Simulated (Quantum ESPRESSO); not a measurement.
# Band extrema and thermoelectric coefficients of NaBeBr3 (invented, perovskite type), part 3 of 5

How do electrons and holes move in NaBeBr3 (invented, perovskite type)? Find the band edges, their curvature and the transport coefficients against doping.

Quantum ESPRESSO 7.5; DFT PBE, scalar-relativistic, plane waves, GBRV ultrasoft pseudopotentials.

So far, gap on the ground-state mesh (eV): step 2 (a first look on a coarse mesh) 1.02; step 3 (relaxation) 0.978. The relaxed cell has a = 4.956 Å (conventional setting).

### 4. Ground state

The self-consistent density of the unstrained cell, on which its band runs build.

Contents of scf.in:

```
&control
   calculation = 'scf'
   prefix = 'x'
   outdir = './tmp'
   pseudo_dir = './pseudo'
   tprnfor = .true.
   tstress = .true.
/
&system
   ibrav = 0
   nat = 5
   ntyp = 3
   ecutwfc = 45.0
   ecutrho = 270.0
   occupations = 'fixed'
   nbnd = 19
/
&electrons
   conv_thr = 1.0d-12
   mixing_beta = 0.7
   electron_maxstep = 100
/
ATOMIC_SPECIES
 Na     22.9898  Na.upf
 Be      9.0122  Be.upf
 Br     79.9040  Br.upf
CELL_PARAMETERS angstrom
     4.955744342    0.000000000    0.000000000
     0.000000000    4.955744342    0.000000000
     0.000000000    0.000000000    4.955744342
ATOMIC_POSITIONS crystal
 Na     0.000000000   0.000000000   0.000000000
 Be     0.500000000   0.500000000   0.500000000
 Br     0.500000000   0.500000000   0.000000000
 Br     0.500000000   0.000000000   0.500000000
 Br     0.000000000   0.500000000   0.500000000
K_POINTS automatic
 6 6 6 0 0 0
```

The run is started by

```console
OMP_NUM_THREADS=1 mpirun -n 4 pw.x -nk 4 -in scf.in > scf.out
```

The log of the run:

```text
[banner, memory and clock lines left out]
Program PWSCF v.7.5

     Message from routine setup:
     using ibrav=0 with symmetry is DISCOURAGED, use correct ibrav instead

     G-vector sticks info

     bravais-lattice index     =            0
     lattice parameter (alat)  =       9.3650  a.u.
     unit-cell volume          =     821.3406 (a.u.)^3
     number of atoms/cell      =            5
     number of atomic types    =            3
     number of electrons       =        34.00
     number of Kohn-Sham states=           19
     kinetic-energy cutoff     =      45.0000  Ry
     charge density cutoff     =     270.0000  Ry
     scf convergence threshold =      1.0E-12
     mixing beta               =       0.7000
     number of iterations used =            8  plain     mixing
     Exchange-correlation=  SLA  PW   PBX  PBC
                           (   1   4   3   4   0   0   0)

     celldm(1)=   9.365000  celldm(2)=   0.000000  celldm(3)=   0.000000
     celldm(4)=   0.000000  celldm(5)=   0.000000  celldm(6)=   0.000000

     crystal axes: (cart. coord. in units of alat)
               a(1) = (   1.000000   0.000000   0.000000 )
               a(2) = (   0.000000   1.000000   0.000000 )
               a(3) = (   0.000000   0.000000   1.000000 )

     reciprocal axes: (cart. coord. in units 2 pi/alat)
               b(1) = (  1.000000  0.000000  0.000000 )
               b(2) = (  0.000000  1.000000  0.000000 )
               b(3) = (  0.000000  0.000000  1.000000 )

     PseudoPot. # 1 for Na read from file:
     ./pseudo/Na.upf
     Pseudo is Ultrasoft, Zval =  9.0
     Using radial grid of  819 points,  5 beta functions with:
                l(1) =   0
                l(2) =   0
                l(3) =   1
                l(4) =   1
                l(5) =   2
     Q(r) pseudized with  8 coefficients,  rinner =    1.250   1.250   1.250
                                                       1.250   1.250

     PseudoPot. # 2 for Be read from file:
     ./pseudo/Be.upf
     Pseudo is Ultrasoft, Zval =  4.0
     Using radial grid of  769 points,  6 beta functions with:
                l(1) =   0
                l(2) =   0
                l(3) =   0
                l(4) =   1
                l(5) =   1
                l(6) =   2
     Q(r) pseudized with 10 coefficients,  rinner =    1.000   1.000   1.000
                                                       1.000   1.000

     PseudoPot. # 3 for Br read from file:
     ./pseudo/Br.upf
     Pseudo is Ultrasoft + core correction, Zval =  7.0
     Using radial grid of  879 points,  6 beta functions with:
                l(1) =   0
                l(2) =   0
                l(3) =   1
                l(4) =   1
                l(5) =   2
                l(6) =   2
     Q(r) pseudized with  8 coefficients,  rinner =    1.100   1.100   1.100
                                                       1.100   1.100

     atomic species   valence    mass     pseudopotential
     Na                9.00    22.98980     Na( 1.00)
     Be                4.00     9.01220     Be( 1.00)
     Br                7.00    79.90400     Br( 1.00)

     48 Sym. Ops., with inversion, found

   Cartesian axes

     site n.     atom                  positions (alat units)
         1        Na     tau(   1) = (   0.0000000   0.0000000   0.0000000  )
         2        Be     tau(   2) = (   0.5000000   0.5000000   0.5000000  )
         3        Br     tau(   3) = (   0.5000000   0.5000000   0.0000000  )
         4        Br     tau(   4) = (   0.5000000   0.0000000   0.5000000  )
         5        Br     tau(   5) = (   0.0000000   0.5000000   0.5000000  )

     number of k points=    20
                       cart. coord. in units 2pi/alat
        k(    1) = (   0.0000000   0.0000000   0.0000000), wk =   0.0092593
        k(    2) = (   0.0000000   0.0000000   0.1666667), wk =   0.0555556
        k(    3) = (   0.0000000   0.0000000   0.3333333), wk =   0.0555556
        k(    4) = (   0.0000000   0.0000000  -0.5000000), wk =   0.0277778
        k(    5) = (   0.0000000   0.1666667   0.1666667), wk =   0.1111111
        k(    6) = (   0.0000000   0.1666667   0.3333333), wk =   0.2222222
        k(    7) = (   0.0000000   0.1666667  -0.5000000), wk =   0.1111111
        k(    8) = (   0.0000000   0.3333333   0.3333333), wk =   0.1111111
        k(    9) = (   0.0000000   0.3333333  -0.5000000), wk =   0.1111111
        k(   10) = (   0.0000000  -0.5000000  -0.5000000), wk =   0.0277778
        k(   11) = (   0.1666667   0.1666667   0.1666667), wk =   0.0740741
        k(   12) = (   0.1666667   0.1666667   0.3333333), wk =   0.2222222
        k(   13) = (   0.1666667   0.1666667  -0.5000000), wk =   0.1111111
        k(   14) = (   0.1666667   0.3333333   0.3333333), wk =   0.2222222
        k(   15) = (   0.1666667   0.3333333  -0.5000000), wk =   0.2222222
        k(   16) = (   0.1666667  -0.5000000  -0.5000000), wk =   0.0555556
        k(   17) = (   0.3333333   0.3333333   0.3333333), wk =   0.0740741
        k(   18) = (   0.3333333   0.3333333  -0.5000000), wk =   0.1111111
        k(   19) = (   0.3333333  -0.5000000  -0.5000000), wk =   0.0555556
        k(   20) = (  -0.5000000  -0.5000000  -0.5000000), wk =   0.0092593

     Dense  grid:    61445 G-vectors     FFT dimensions: (  50,  50,  50)

     Smooth grid:    33371 G-vectors     FFT dimensions: (  40,  40,  40)

     Initial potential from superposition of free atoms

     starting charge      33.9935, renormalised to      34.0000
     Starting wfcs are   22 randomized atomic wfcs

     per-process dynamical memory:    50.1 Mb

     Self-consistent Calculation

     iteration #  1     ecut=    45.00 Ry     beta= 0.70
     Davidson diagonalization with overlap
     ethr =  1.00E-02,  avg # of iterations =  2.5

     Threshold (ethr) on eigenvalues was too large:
     Diagonalizing with lowered threshold

     Davidson diagonalization with overlap
     ethr =  2.79E-04,  avg # of iterations =  2.4

     total energy              =    -264.42753640 Ry
     estimated scf accuracy    <       0.08567924 Ry

     iteration #  2     ecut=    45.00 Ry     beta= 0.70
     Davidson diagonalization with overlap
     ethr =  2.52E-04,  avg # of iterations =  2.4

     total energy              =    -264.44906624 Ry
     estimated scf accuracy    <       0.01180202 Ry

     iteration #  3     ecut=    45.00 Ry     beta= 0.70
     Davidson diagonalization with overlap
     ethr =  3.47E-05,  avg # of iterations =  2.2

     total energy              =    -264.45106315 Ry
     estimated scf accuracy    <       0.00030115 Ry

     iteration #  4     ecut=    45.00 Ry     beta= 0.70
     Davidson diagonalization with overlap
     ethr =  8.86E-07,  avg # of iterations =  6.2

     total energy              =    -264.45116902 Ry
     estimated scf accuracy    <       0.00011151 Ry

     iteration #  5     ecut=    45.00 Ry     beta= 0.70
     Davidson diagonalization with overlap
     ethr =  3.28E-07,  avg # of iterations =  2.0

     total energy              =    -264.45117320 Ry
     estimated scf accuracy    <       0.00001256 Ry

     iteration #  6     ecut=    45.00 Ry     beta= 0.70
     Davidson diagonalization with overlap
     ethr =  3.69E-08,  avg # of iterations =  3.8

     total energy              =    -264.45117849 Ry
     estimated scf accuracy    <       0.00000115 Ry

     iteration #  7     ecut=    45.00 Ry     beta= 0.70
     Davidson diagonalization with overlap
     ethr =  3.38E-09,  avg # of iterations =  2.6

     total energy              =    -264.45117865 Ry
     estimated scf accuracy    <       0.00000016 Ry

     iteration #  8     ecut=    45.00 Ry     beta= 0.70
     Davidson diagonalization with overlap
     ethr =  4.84E-10,  avg # of iterations =  2.5

     total energy              =    -264.45117869 Ry
     estimated scf accuracy    <       0.00000002 Ry

     iteration #  9     ecut=    45.00 Ry     beta= 0.70
     Davidson diagonalization with overlap
     ethr =  4.42E-11,  avg # of iterations =  4.0

     total energy              =    -264.45117870 Ry
     estimated scf accuracy    <          5.8E-10 Ry

     iteration # 10     ecut=    45.00 Ry     beta= 0.70
     Davidson diagonalization with overlap
     ethr =  1.69E-12,  avg # of iterations =  4.5

     total energy              =    -264.45117870 Ry
     estimated scf accuracy    <          6.9E-11 Ry

     iteration # 11     ecut=    45.00 Ry     beta= 0.70
     Davidson diagonalization with overlap
     ethr =  2.03E-13,  avg # of iterations =  3.2

     total energy              =    -264.45117870 Ry
     estimated scf accuracy    <          3.7E-12 Ry

     iteration # 12     ecut=    45.00 Ry     beta= 0.70
     Davidson diagonalization with overlap
     ethr =  1.00E-13,  avg # of iterations =  1.0

     End of self-consistent calculation

          k = 0.0000 0.0000 0.0000 (  4139 PWs)   bands (ev):

   -98.5711 -48.2308 -20.1342 -20.1342 -20.1342 -11.4809 -10.1706 -10.1706
    -1.1144  -1.1144  -1.1144   2.1474   2.1474   2.1474   2.5048   2.5048
     2.5048   4.2367   6.5464

          k = 0.0000 0.0000 0.1667 (  4164 PWs)   bands (ev):

   -98.5711 -48.2308 -20.1344 -20.1342 -20.1342 -11.4154 -10.2634 -10.1672
    -1.0409  -1.0409  -0.9879   2.0223   2.0307   2.0307   2.0538   2.4294
     2.4294   4.7256   7.0142

          k = 0.0000 0.0000 0.3333 (  4152 PWs)   bands (ev):

   -98.5711 -48.2308 -20.1349 -20.1341 -20.1341 -11.2410 -10.4914 -10.1605
    -0.8705  -0.8705  -0.6511   1.2153   1.6899   1.6899   1.8790   2.3849
     2.3849   5.8435   8.0305

          k = 0.0000 0.0000-0.5000 (  4140 PWs)   bands (ev):

   -98.5711 -48.2308 -20.1351 -20.1341 -20.1341 -11.0951 -10.6636 -10.1571
    -0.7686  -0.7686  -0.3746   0.7582   1.4932   1.4932   1.7970   2.3813
     2.3813   7.1885   7.6935

          k = 0.0000 0.1667 0.1667 (  4160 PWs)   bands (ev):

   -98.5711 -48.2308 -20.1344 -20.1344 -20.1341 -11.3519 -10.2977 -10.2153
    -1.2702  -0.9659  -0.5627   1.3992   1.9443   1.9788   2.1769   2.2914
     2.5491   5.0408   7.3878

          k = 0.0000 0.1667 0.3333 (  4171 PWs)   bands (ev):

   -98.5711 -48.2308 -20.1348 -20.1343 -20.1341 -11.1824 -10.4923 -10.2275
    -1.3217  -0.7915  -0.0243   0.7678   1.5800   1.6985   2.1887   2.2103
     2.4914   5.9939   8.2725

          k = 0.0000 0.1667-0.5000 (  4192 PWs)   bands (ev):

   -98.5711 -48.2308 -20.1350 -20.1343 -20.1341 -11.0377 -10.6572 -10.2256
    -1.2981  -0.6865   0.3361   0.4574   1.3126   1.5058   2.1811   2.2791
     2.3607   7.2686   7.7563

          k = 0.0000 0.3333 0.3333 (  4192 PWs)   bands (ev):

   -98.5711 -48.2308 -20.1348 -20.1347 -20.1341 -11.0241 -10.5305 -10.3661
    -1.6232  -0.6052   0.2303   0.6806   1.4943   1.6792   1.8247   2.1341
     2.8963   6.5349   8.7830

          k = 0.0000 0.3333-0.5000 (  4180 PWs)   bands (ev):

[...]
2.9832   7.5070   7.7899

          k = 0.0000-0.5000-0.5000 (  4196 PWs)   bands (ev):

[...]
3.2379   7.7468   7.7469

          k = 0.1667 0.1667 0.1667 (  4163 PWs)   bands (ev):

[...]
2.5725   5.2672   7.6573

          k = 0.1667 0.1667 0.3333 (  4189 PWs)   bands (ev):

[...]
2.5702   6.0925   8.3570

          k = 0.1667 0.1667-0.5000 (  4196 PWs)   bands (ev):

[...]
2.5375   7.3006   7.7652

          k = 0.1667 0.3333 0.3333 (  4206 PWs)   bands (ev):

[...]
2.9028   6.5290   8.4198

          k = 0.1667 0.3333-0.5000 (  4192 PWs)   bands (ev):

[...]
2.9951   7.4386   7.7016

          k = 0.1667-0.5000-0.5000 (  4204 PWs)   bands (ev):

[...]
3.2432   7.6443   7.6443

          k = 0.3333 0.3333 0.3333 (  4197 PWs)   bands (ev):

   -98.5711 -48.2308 -20.1347 -20.1346 -20.1346 -10.8630 -10.5156 -10.5156
    -2.5630   0.2193   0.3243   0.3243   1.2958   1.2958   2.9004   2.9004
     2.9382   6.6443   7.7934

          k = 0.3333 0.3333-0.5000 (  4176 PWs)   bands (ev):

   -98.5711 -48.2308 -20.1348 -20.1346 -20.1346 -10.7475 -10.6275 -10.5107
    -2.7301   0.0735   0.2022   0.3304   1.2870   1.9151   2.8610   2.9180
     3.0677   7.2860   7.4147

          k = 0.3333-0.5000-0.5000 (  4204 PWs)   bands (ev):

   -98.5711 -48.2308 -20.1348 -20.1348 -20.1346 -10.6272 -10.6219 -10.6219
    -2.9196  -0.0438   0.1709   0.1709   1.6111   2.2591   2.9642   2.9642
     3.2539   7.2295   7.3468

          k =-0.5000-0.5000-0.5000 (  4224 PWs)   bands (ev):

   -98.5711 -48.2308 -20.1347 -20.1347 -20.1347 -10.6165 -10.6165 -10.6165
    -3.1280  -0.0085  -0.0085  -0.0085   2.2655   2.2655   3.2592   3.2592
     3.2592   6.9254   7.1576

     highest occupied, lowest unoccupied level (ev):     3.2592    4.2367

!    total energy              =    -264.45117870 Ry
     estimated scf accuracy    <          6.6E-13 Ry

     The total energy is the sum of the following terms:
     one-electron contribution =    -100.69494991 Ry
     hartree contribution      =      57.69378055 Ry
     xc contribution           =     -97.83963807 Ry
     ewald contribution        =    -123.61037127 Ry

     convergence has been achieved in  12 iterations

     Forces acting on atoms (cartesian axes, Ry/au):

     atom    1 type  1   force =     0.00000000    0.00000000    0.00000000
     atom    2 type  2   force =     0.00000000    0.00000000    0.00000000
     atom    3 type  3   force =     0.00000000    0.00000000    0.00000000
     atom    4 type  3   force =     0.00000000    0.00000000    0.00000000
     atom    5 type  3   force =     0.00000000    0.00000000    0.00000000

     Total force =     0.000000     Total SCF correction =     0.000000

     Computing stress (Cartesian axis) and pressure

          total   stress  (Ry/bohr**3)                   (kbar)     P=        0.10
   0.00000070   0.00000000   0.00000000            0.10        0.00        0.00
   0.00000000   0.00000070   0.00000000            0.00        0.10        0.00
   0.00000000   0.00000000   0.00000070            0.00        0.00        0.10

     XML data file, charge density, pseudopotentials, collected wavefunctions
```

Elapsed: 9.2 s, on 4 MPI ranks of Intel Xeon 6975P-C (Granite Rapids), shared host; peak memory 0.16 GiB.

At this level the gap is 0.98 eV on the k-mesh of the self-consistent run, which can miss the band edges.

[end of part 3 of 5]

[Launcher and loader lines and one remark on files are left out of these logs.]

[Logs are printed without paths, hosts, clocks, repeated set-up lines and the standing remarks that a program may print on its own settings, such as how far it seeks lower states.]

[Hosts, paths, dates, database ids (printed as entryN), source tags and the programs' standing remarks are cut or masked in the printed files.]
